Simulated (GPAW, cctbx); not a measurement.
# How far are the atoms of Rb2LiAlH6 from free atoms?

Question: by how much does bonding change the X-ray structure factors of Rb2LiAlH6, how firmly does DFT give the change, and what does a routine refinement make of it?

The cell comes from substitution in a known structure type and wasn't matched to any measured phase. All numbers below are calculated.

**1. Relax the structure**

The density hangs on the geometry, so cell and atoms are relaxed first, with the symmetry held. The cutoff is set higher than for the density because stress converges slowly with plane waves.

Settings: GPAW 26.7.0, PBE, 670 eV, 4×4×4 k-points, Fermi–Dirac width 0.1 eV, BFGS to 0.03 eV/Å.

```text
cell
1.0
     0.000000000    4.046000000    4.046000000
     4.046000000    0.000000000    4.046000000
     4.046000000    4.046000000    0.000000000
Rb Al Li H
2 1 1 6
Direct
0.250000000 0.250000000 0.250000000
0.750000000 0.750000000 0.750000000
0.000000000 0.000000000 0.000000000
0.500000000 0.500000000 0.500000000
0.781400000 0.781400000 0.218600000
0.218600000 0.218600000 0.781400000
0.218600000 0.781400000 0.218600000
0.218600000 0.781400000 0.781400000
0.781400000 0.218600000 0.781400000
0.781400000 0.218600000 0.218600000
```

```console
$ OMP_NUM_THREADS=1 mpirun -n 4 gpaw python run.py > gpaw.log
```

```text
BFGS:    0      -30.071555        0.267093
BFGS:    1      -30.077705        0.235868
BFGS:    2      -30.100118        0.015880
cell  5.7280 5.7280 5.7280  60.00 60.00 60.00
volume 132.887 A^3, largest force 0.008 eV/A, largest stress 0.19 GPa
```

After 2 steps the volume has changed by +0.3 % and the energy by -0.029 eV; the largest stress left is 0.19 GPa. It took 23 s on 4 cores of Intel(R) Xeon(R) Platinum 8488C (Sapphire Rapids) (shared host), peak memory 1.1 GiB.

Relaxed structure: Fm-3m (no. 225), a = 8.1005 Å, b = 8.1005 Å, c = 8.1005 Å, α = 90.00°, β = 90.00°, γ = 90.00°.

| atom | mult. | x | y | z |
| --- | --- | --- | --- | --- |
| Rb1 | 8 | 1/4 | 3/4 | 3/4 |
| Al1 | 4 | 0 | 0 | 0 |
| Li1 | 4 | 1/2 | 0 | 0 |
| H1 | 24 | 0 | 0 | 0.7773 |

**2. The all-electron density**

X-rays see the whole electron density, so the PAW density is rebuilt with its core regions. Subtracting spherical free atoms from the same code cancels the cores and leaves the deformation density Δρ, the part due to bonding.

Settings: PBE, 550 eV, 5×5×5 k-points, Fermi–Dirac width 0.1 eV; primitive cell of 10 atoms.

```console
$ OMP_NUM_THREADS=1 mpirun -n 4 gpaw python run.py > gpaw.log
```

```text
|iter:   1|       0s |  -32.823709 | -0.59 |       |
|iter:   2|       0s |  -32.404617 | -2.66 | -0.81 |
|iter:   3|       1s |  -30.095212 | -1.21 | -0.84 |
...
|iter:   6|       2s |  -30.075673c| -5.44 | -2.63 |
|iter:   7|       3s |  -30.075723c| -6.32 | -3.13 |
|iter:   8|       3s |  -30.075723c| -7.93c| -4.07c|
```

```text
grid (64, 64, 64)  electrons 96.000  moved by bonding 1.623 e
deformation density beyond 0.5 A of the nuclei: max 0.196, min -0.084 e/A^3
atom        x       y       z   Voronoi charge  moment
Rb1    0.2500  0.2500  0.2500      0.236       0.00
Rb2    0.7500  0.7500  0.7500      0.236       0.00
Al3    0.0000  0.0000  0.0000      0.265       0.00
Li4    0.5000  0.5000  0.5000      0.162       0.00
H 5    0.7773  0.7773  0.2227     -0.150       0.00
H 6    0.2227  0.2227  0.7773     -0.150       0.00
H 7    0.2227  0.7773  0.2227     -0.150       0.00
H 8    0.2227  0.7773  0.7773     -0.150       0.00
H 9    0.7773  0.2227  0.7773     -0.150       0.00
H 10   0.7773  0.2227  0.2227     -0.150       0.00
mean inner potential of superposed free atoms 12.785 V
total magnetic moment 0.000 muB
```

Deformation density in a plane through the shortest contact of the Al atom at the origin, in 0.01 e/Å³ (clipped at ±99); x from -1.6 to 3.4 Å, y from 2.4 down to -2.4 Å:

```text
 -2  -1   0   2   6   7   4   1  -1  -2  -2  -2  -2  -1   1   7
 -2  -1   1   6   .   .   .   4   0  -2  -2  -2  -2  -1   0   5
 -2  -1   1   8   .   .   .   4   0  -2  -2  -2  -2  -2  -1   2
 -1  -1  -1   4  12  16   8   1  -1  -1  -1  -1  -1  -2  -1  -1
  3   1  -2  -4  -2   0  -3  -3  -1   2   3   2   1  -1  -2  -2
  .  10   1  -6  -4   .  -6  -4   5  14   .  11   4   1  -1  -1
  .  19   5  -3   .   .   .  -2  10   .   .   .   7   2   0  -1
  .  10   1  -6  -4   .  -6  -4   5  14   .  11   4   1  -1  -1
  3   1  -2  -4  -2   0  -3  -3  -1   2   3   2   1  -1  -2  -2
 -1  -1  -1   4  12  16   9   1  -1  -1  -1  -1  -1  -2  -1  -1
 -2  -1   1   8   .   .   .   4   0  -2  -2  -2  -2  -2  -1   1
 -2  -1   1   6   .   .   .   4   0  -2  -2  -2  -2  -1   0   5
 -2  -1   0   2   6   7   4   1  -1  -2  -2  -2  -2  -1   1   7
```

Atoms in or within 0.15 Å of the plane: Al (0.0, 0.0), H (1.8, 0.0), H (0.0, 1.8), H (0.0, -1.8) Å. Dots mark points within about 0.45 Å of a nucleus; large values next to them are atomic features.

H gains most (-0.15 e) and Al loses most (+0.27 e); H is the most electronegative element, but the order of the others doesn't follow electronegativity. Such charges fall far short of formal ones, since overlapping free atoms already put density on their neighbours. Along the shortest contact from the Al atom at the map's origin, Al–H at 1.80 Å, Δρ is +0.04 e/Å³ at the midpoint; the highest value on the line, +0.21, lies at the edge of the range, 0.5 Å from H, and is an atomic rather than a bond feature: little sits at the middle, as in a polar contact, whose build-up shifts to the more electronegative atom. At the midpoints of other shortest contacts it is 0.00 (Li–H, 2.25 Å), -0.02 (H–H, 2.55 Å) and -0.01 (Rb–H, 2.87 Å) e/Å³. Point values carry grid noise of about 0.01 e/Å³. The run needed 8 iterations, 11 s.

**3. Structure factors**

The Fourier components of Δρ, added to those of the free atoms, give the static X-ray structure factors; the Mott–Bethe relation turns them into the Fourier components V of the potential that fast electrons feel.

```text
static structure factors of the conventional cell: F in electrons, V (Mott-Bethe) in volts
   h  k  l      d  |F| table  |F| free   |F| DFT   change   |V| free  |V| DFT  change %
   1  1  1  4.6768    39.011    38.792    39.612    0.820     1.002    0.847    -15.4
   0  2  0  4.0503   205.584   206.439   204.474   -1.965     2.418    2.696     11.5
   0  2  2  2.8640   285.424   286.380   284.584   -1.796     4.707    4.834      2.7
   1  3  1  2.4424    28.757    28.958    28.447   -0.511     0.506    0.532      5.2
   2  2  2  2.3384   199.210   196.349   201.415    5.066     2.747    2.508     -8.7
   0  4  0  2.0251   268.645   265.898   269.490    3.591     4.112    3.985     -3.1
   1  3  3  1.8584    24.018    24.770    23.456   -1.313     0.259    0.299     15.1
   0  4  2  1.8113   167.248   168.161   167.444   -0.717     1.618    1.638      1.3
   2  4  2  1.6535   235.073   235.941   234.804   -1.137     2.715    2.742      1.0
   3  3  3  1.5589    21.225    22.349    20.836   -1.513     0.122    0.154     26.0
   1  5  1  1.5589    27.290    26.376    27.556    1.180     0.470    0.445     -5.3
   0  4  4  1.4320   227.636   225.696   226.748    1.052     2.735    2.716     -0.7
   1  5  3  1.3692    23.964    23.630    23.944    0.313     0.321    0.316     -1.6
   2  4  4  1.3501   147.586   148.046   148.026   -0.020     1.244    1.244      0.0
```

The largest X-ray change is +5.07 e on 222, 2.6 % of |F|. For electrons V goes as (Z − F)/g², so a change of F counts against Z − F, which is small at low angle and wherever the atoms' terms cancel: |V| of 333 moves by +26.0 % (0.12 to 0.15 V) against -6.8 % in |F|. The tabulated Hartree–Fock atoms differ from the free DFT atoms by up to 2.86 e, so the choice of reference atom matters too.

**4. The functional ladder**

The same geometry is run with other functionals, to see whether the bonding signal is larger than the spread between approximations. Free atoms are LDA for LDA and PBE otherwise; meta-GGAs and hybrids keep PBE cores. Any other changed setting is in the row's label.

```csv
run,ΔF 222 (e),ΔF 040 (e),ΔF 020 (e),q(H) (e),moved (e),time
PBE,+5.066,+3.591,-1.965,-0.150,1.623,11 s
LDA,+4.746,+3.306,-1.959,-0.145,1.538,10 s
r2SCAN,+5.417,+3.843,-1.932,-0.161,1.733,44 s
```

At the base's settings ΔF(222) spans +4.746 to +5.417 e, a spread of 13 % of the PBE value; over the three listed reflections the spread is at most 15 %, so sign and size hold across the functionals. Times are from shared hosts.

**5. Refining ordinary atoms against data with bonding**

Routine crystallography fits spherical atoms. To see the bias, intensities are simulated from tabulated atoms plus the DFT change ΔF, so that bonding alone can misfit (8656 reflections of the full sphere, merged to the counts below, to 0.4 Å, 0.5 % proportional noise plus counting noise, assumed isotropic U as listed, Δρ smeared by the mean U) and refined with cctbx over different ranges.

| range | data | R1 | GooF | U Rb1 (true 0.0081) | U Al1 (true 0.0114) | U Li1 (true 0.0152) | U H1 (true 0.0266) | largest shift (Å) | Δρ max, min (e/Å³) |
| --- | --- | --- | --- | --- | --- | --- | --- | --- | --- |
| all data | 267 | 0.0040 | 1.75 | 0.0081 | 0.0114 | 0.0155 | 0.0072 | 0.0371 | 0.26, -0.12 |
| low resolution, d > 0.84 | 40 | 0.0045 | 3.74 | 0.0081 | 0.0113 | 0.0154 | 0.0012 | 0.0376 | 0.14, -0.07 |
| high order, d < 0.75 | 212 | 0.0034 | 1.02 | 0.0081 | 0.0114 | 0.0154 | 0.0151 | 0.0021 | 0.10, -0.11 |
| occupancies free, d > 0.7 | 64 | 0.0017 | 1.28 | 0.0081 | 0.0111 | 0.0158 | 0.0292 | 0.0234 | 0.08, -0.05 |

With all data GooF is 1.75, so the misfit of spherical atoms stands above the noise; the top residual peak lies 0.35 Å from H and 1.90 Å from Li. U of H1 is off by -95 % at low resolution and by -43 % from high-order data, where mostly the cores scatter (GooF 1.02). H1 is displaced by 0.038 Å at low resolution. With Rb1 held at 1 and the scale free, the other occupancies refine to Al1 0.993(0.002), Li1 1.001(0.012) and H1 1.406(0.027), on sites that are all full: they absorb part of the misfit, and only ratios to the fixed site mean anything.

**6. Answer**

Bonding moves 1.62 e in the primitive cell of Rb2LiAlH6 and changes the structure factors of the conventional cell in the table above by at most 5.07 e (222, 2.6 %), and among reflections above 2 % of the strongest by up to 6.8 % (333). The shortest bond, Al–H, has Δρ = +0.04 e/Å³ at its midpoint, low for a shared bond; with the charge transfer this is a polar contact. At the base's settings ΔF(222) spans +4.746 to +5.417 e, a spread of 13 % of the PBE value; over the three listed reflections the spread is at most 15 %, so sign and size hold across the functionals. With all data GooF is 1.75, so the misfit of spherical atoms stands above the noise. Limits: static density, frozen cores, no spin–orbit coupling.

[Outputs are excerpts: Python notices, other lines and further rows are left out; steps that failed or that the build refused (PBEsol, TPSS) are not shown.]

[Logs are printed without paths, hosts, clocks, repeated set-up lines and the standing remarks that a program may print on its own settings, such as how far it seeks lower states.]
